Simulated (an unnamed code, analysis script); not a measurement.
# 1 ML Cr on Rh(111), fcc site, 1 substrate layer: how near to magnetism

Aim: the energy of 1 ML Cr on Rh(111), fcc site, 1 substrate layer as its total moment is fixed at a series of values, and its answer to a field.

Program: the unnamed code. Level of theory: LDA, PAW set soft_1 (files made for PBE). Results are calculated unless marked as measured.

This is a report of a sequence of runs, with most program output left out.

### 1. Starting point

The cell holds 2 atoms: 1 Rh and 1 Cr. Cell: a = 2.684 Å, b = 2.684 Å, c = 16.115 Å, α = 90.0°, β = 90.0°, γ = 120.0°. Pseudomorphic film on a typed substrate lattice, hard-sphere layer spacings, 14 Å of vacuum. Regions: substrate, 1 atom (1 Rh); film, 1 atom (1 Cr). Vacuum lies along c.

Structure file:

```cif
data_structure
_symmetry_space_group_name_H-M 'P 1'
_symmetry_Int_Tables_number 1
_cell_length_a 2.6840
_cell_length_b 2.6840
_cell_length_c 16.1151
_cell_angle_alpha 90.000
_cell_angle_beta 90.000
_cell_angle_gamma 120.000
_cell_volume 100.53
loop_
_atom_site_label
_atom_site_type_symbol
_atom_site_fract_x
_atom_site_fract_y
_atom_site_fract_z
_atom_site_occupancy
Rh1 Rh 0.00000 0.00000 0.43438 1
Cr2 Cr 0.66667 0.33333 0.56562 1
```

### 2. Starting state

First a free collinear run, to see which state the typed moments lead to.

Input file input.yaml:

```yaml
crystal:
  lattice:
    - [2.683965, 0.0, 0.0]
    - [-1.341983, 2.324382, 0.0]
    - [0.0, 0.0, 16.115081]
  atoms:
    - { symbol: Rh, position: [0.0, 0.0, 0.434376] }
    - { symbol: Cr, position: [0.666667, 0.333333, 0.565624], spin: 2.5 }
magnetization:
  spin_polarized: true
kpoints:
  mp_grid: { grid: [8, 8, 1] }
hamiltonian:
  xc: lda
  pseudopotentials: { kind: paw, paw: { folder: soft_1 }, xc_functional: pbe }
scf:
  occupations: { method: fermi_dirac, width: 0.1 }
  max_iter: 120
  convergence: { dr2_threshold: 1.0e-08 }
  lower_state_search: "off"
```

Run with:

```bash
dft run input.yaml --threads 2 --pin off --max-ram 5120MiB --backend cpu --events-out ev --progress --plain --runs-dir out
```

Elapsed: 7.3 s, on 2 threads of Arm Neoverse V1, shared host; peak memory 0.33 GiB.

The spin moment in the atom's sphere vanishes on all atoms.

Tables count atoms from 1; parts of the log count from 0.

The run ends non-magnetic, with a net moment of 0 μB a cell. The run left the order that was typed.

### 3. Mesh refined

Levels at the Fermi energy are partly filled, so moments and energy differences can hang on the k-mesh, and the state is solved again on a denser one.

input.yaml: that of step 2 with these lines changed.

```diff
@@ -11,3 +11,3 @@
 kpoints:
-  mp_grid: { grid: [8, 8, 1] }
+  mp_grid: { grid: [23, 23, 1] }
 hamiltonian:
@@ -20 +20,3 @@
   lower_state_search: "off"
+basis:
+  ecutwfc: 420.0
```

It took 34 s on 2 threads; peak memory 0.52 GiB.

The spin moment in the atom's sphere vanishes on all atoms.

The run ends non-magnetic, with a net moment of 0 μB a cell, against 0 μB on the first mesh.

### 4. Without spin

The state without spin is the zero of E(M).

input.yaml, the sections that differ from step 3:

```yaml
crystal:
  lattice:
    - [2.683965, 0.0, 0.0]
    - [-1.341983, 2.324382, 0.0]
    - [0.0, 0.0, 16.115081]
  atoms:
    - { symbol: Rh, position: [0.0, 0.0, 0.434376] }
    - { symbol: Cr, position: [0.666667, 0.333333, 0.565624] }
scf:
  occupations: { method: fermi_dirac, width: 0.1 }
  max_iter: 120
  convergence: { dr2_threshold: 1.0e-08 }
# kpoints, hamiltonian, basis: as in step 3
# magnetization: removed
```

Run with:

```bash
dft run input.yaml --threads 1 --pin off --max-ram 2560MiB --backend cpu --events-out ev --progress --plain --runs-dir out
```

It took 14 s on 1 thread; peak memory 0.39 GiB.

### 5. Without spin, levels printed

input.yaml: that of step 4 with these lines changed.

```diff
@@ -19 +19,3 @@
   ecutwfc: 420.0
+output:
+  eigenvalues: true
```

Elapsed: 15 s, on 1 thread; peak memory 0.39 GiB.

### 6. Total moment fixed at 0.136 μB

Two Fermi levels, one a spin, hold the total moment exactly, which reaches states that a free run would leave.

input.yaml, the sections that differ from step 5:

```yaml
crystal:
  lattice:
    - [2.683965, 0.0, 0.0]
    - [-1.341983, 2.324382, 0.0]
    - [0.0, 0.0, 16.115081]
  atoms:
    - { symbol: Rh, position: [0.0, 0.0, 0.434376] }
    - { symbol: Cr, position: [0.666667, 0.333333, 0.565624], spin: 0.136 }
magnetization:
  spin_polarized: true
  initial_magnetization: 0.136
  spin_locking: { lock_magnetization: hard }
scf:
  occupations: { method: fermi_dirac, width: 0.1 }
  max_iter: 120
  convergence: { dr2_threshold: 1.0e-08 }
  lower_state_search: "off"
# kpoints, hamiltonian, basis: as in step 5
# output: removed
```

It took 32 s on 1 thread; peak memory 0.46 GiB.

The energy is 1.05 meV from the state without spin, and the largest site carries 0.101 μB.

### 7. Total moment fixed at 0.273 μB

input.yaml, the sections that differ from step 6:

```yaml
crystal:
  lattice:
    - [2.683965, 0.0, 0.0]
    - [-1.341983, 2.324382, 0.0]
    - [0.0, 0.0, 16.115081]
  atoms:
    - { symbol: Rh, position: [0.0, 0.0, 0.434376] }
    - { symbol: Cr, position: [0.666667, 0.333333, 0.565624], spin: 0.273 }
magnetization:
  spin_polarized: true
  initial_magnetization: 0.273
  spin_locking: { lock_magnetization: hard }
# kpoints, hamiltonian, scf, basis: as in step 6
```

Run time: 32 s. Hardware: 1 thread; peak memory 0.46 GiB.

The energy is 4.27 meV from the state without spin, and the largest site carries 0.204 μB.

### 8. Total moment fixed at 0.955 μB

input.yaml, the sections that differ from step 7:

```yaml
crystal:
  lattice:
    - [2.683965, 0.0, 0.0]
    - [-1.341983, 2.324382, 0.0]
    - [0.0, 0.0, 16.115081]
  atoms:
    - { symbol: Rh, position: [0.0, 0.0, 0.434376] }
    - { symbol: Cr, position: [0.666667, 0.333333, 0.565624], spin: 0.955 }
magnetization:
  spin_polarized: true
  initial_magnetization: 0.955
  spin_locking: { lock_magnetization: hard }
# kpoints, hamiltonian, scf, basis: as in step 7
```

Elapsed: 30 s, on 1 thread; peak memory 0.47 GiB.

The energy is 50.4 meV from the state without spin, and the largest site carries 0.752 μB.

### 9. Total moment fixed at 1.5 μB

input.yaml, the sections that differ from step 8:

```yaml
crystal:
  lattice:
    - [2.683965, 0.0, 0.0]
    - [-1.341983, 2.324382, 0.0]
    - [0.0, 0.0, 16.115081]
  atoms:
    - { symbol: Rh, position: [0.0, 0.0, 0.434376] }
    - { symbol: Cr, position: [0.666667, 0.333333, 0.565624], spin: 1.5 }
magnetization:
  spin_polarized: true
  initial_magnetization: 1.5
  spin_locking: { lock_magnetization: hard }
# kpoints, hamiltonian, scf, basis: as in step 8
```

It took 44 s on 1 thread; peak memory 0.47 GiB.

The energy is 107 meV from the state without spin, and the largest site carries 1.24 μB.

The other 7 runs of this kind were made alike; their results stand in the table below.

### 10. No field, tight threshold

A field gives a second route to the same curve. A thousand tesla shift each spin by 58 meV, and the threshold is tightened so that small induced moments are resolved.

input.yaml, the sections that differ from step 9:

```yaml
crystal:
  lattice:
    - [2.683965, 0.0, 0.0]
    - [-1.341983, 2.324382, 0.0]
    - [0.0, 0.0, 16.115081]
  atoms:
    - { symbol: Rh, position: [0.0, 0.0, 0.434376] }
    - { symbol: Cr, position: [0.666667, 0.333333, 0.565624], spin: 0.3 }
magnetization:
  spin_polarized: true
scf:
  occupations: { method: fermi_dirac, width: 0.1 }
  max_iter: 120
  convergence: { dr2_threshold: 1.0e-10 }
  lower_state_search: "off"
# kpoints, hamiltonian, basis: as in step 9
```

Run time: 49 s. Hardware: 1 thread; peak memory 0.46 GiB.

The net moment is 0 μB a cell.

### 11. Field of 2000 T

input.yaml: that of step 10 with these lines changed.

```diff
@@ -10,2 +10,3 @@
   spin_polarized: true
+  magnetic_field: 2000.0
 kpoints:
```

Elapsed: 4.4 min, on 1 thread; peak memory 0.82 GiB.

The net moment is 2.41 μB a cell.

The other 2 runs of this kind were made alike; their results stand in the table below.

### 12. The curves

Table of energy less the state without spin by total moment:

| total moment (μB/cell) | energy less the state without spin (meV/cell) |
| --- | --- |
| 0.000 | 0 |
| 0.136 | 1.06 |
| 0.273 | 4.27 |
| 0.409 | 9.63 |
| 0.545 | 17.1 |
| 0.682 | 26.6 |
| 0.818 | 37.8 |
| 0.955 | 50.4 |
| 1.091 | 63.9 |
| 1.227 | 78.0 |
| 1.364 | 92.6 |
| 1.500 | 107 |

The field that holds a moment is half the difference of the two Fermi levels over μB.

The field that holds the moment by total moment:

| total moment (μB/cell) | field that holds the moment (T) |
| --- | --- |
| 0.136 | 269 |
| 0.273 | 544 |
| 0.409 | 817 |
| 0.545 | 1080 |
| 0.682 | 1317 |
| 0.818 | 1512 |
| 0.955 | 1661 |
| 1.091 | 1762 |
| 1.227 | 1821 |
| 1.364 | 1845 |
| 1.500 | 1844 |

Site moments:

| total (μB) | Rh no. 1 (μB) | Cr no. 2 (μB) |
| --- | --- | --- |
| 0.136 | 0.0094 | 0.1013 |
| 0.273 | 0.0188 | 0.2041 |
| 0.409 | 0.0274 | 0.3077 |
| 0.545 | 0.0346 | 0.4136 |
| 0.682 | 0.04 | 0.5232 |
| 0.818 | 0.0429 | 0.6353 |
| 0.955 | 0.0433 | 0.7515 |
| 1.091 | 0.0413 | 0.8698 |
| 1.227 | 0.037 | 0.9906 |
| 1.364 | 0.0309 | 1.114 |
| 1.5 | 0.0233 | 1.238 |

Table of total moment by field:

| field (T) | total moment (μB/cell) |
| --- | --- |
| 0 | 3.4e-6 |
| 500 | 0.251 |
| 1000 | 0.503 |
| 2000 | 2.41 |

A Landau fit E = a2 M² + a4 M⁴ + a6 M⁶ (meV, μB) and the Stoner form E ≈ M² (1/2N − I/4), with the slope taken at the first fixed moment:

This step gave:

| Property | Result |
| --- | --- |
| density of states at the Fermi level, no spin | 2.876 states/eV/cell, both spins, broadened by the smearing |
| Landau coefficients a2, a4, a6 | 59.63, -4.724, -0.2821 meV/μB², meV/μB^4, meV/μB^6 |
| r.m.s. miss of the Landau fit | 0.1269 meV |
| Stoner parameter I | 0.4666 eV, of the cell |
| I·N/2 | 0.6711 I N / 2 from the slope at the first moment; over 1: unstable to a moment |

### 13. Summary of results

```yaml
state_of_the_free_run: non-magnetic
net_moment_of_the_free_run: 0 μB
energy_of_the_free_run_from_the_state_without_spin: 0 meV a cell
lowest_of_the_fixed_moments_tried: M = 0 μB, 0 meV
dm_db_between_0_and_500_t: 0.503 μB a cell per 1000 T
```

**Reading.** From parallel starts in this cell no moment survives, so no ferromagnetic state is found at this level (opposed orders were not tried); a cell moment of 0.5 μB costs 15 meV. E(M) is lowest at M = 0 and costs 107 meV at 1.5 μB. I·N/2 = 0.67 is under 1; exchange enhances the spin susceptibility by about 1/(1 − I·N/2) = 3.0. The field acts on spins alone. The 15 fixed-moment and field runs took 14 min of wall time, added up. Energies are free energies at a smearing of 0.1 eV, and with partly filled levels differences shift, at times strongly, as the smearing goes to zero. The cell was taken as built, with atoms unrelaxed. In doubt: the program's search for lower states was switched off, so a lower magnetic state than those reached may exist.

[Logs and program files are shortened in this print: banners, set-up blocks, solver, clock and traceback lines can be left out without a mark of their own.]

[Logs are printed without paths, hosts, clocks, repeated set-up lines and the standing remarks that a program may print on its own settings, such as how far it seeks lower states.]

[Hosts, paths, dates, database ids (printed as entryN), source tags and the programs' standing remarks are cut or masked in the printed files.]
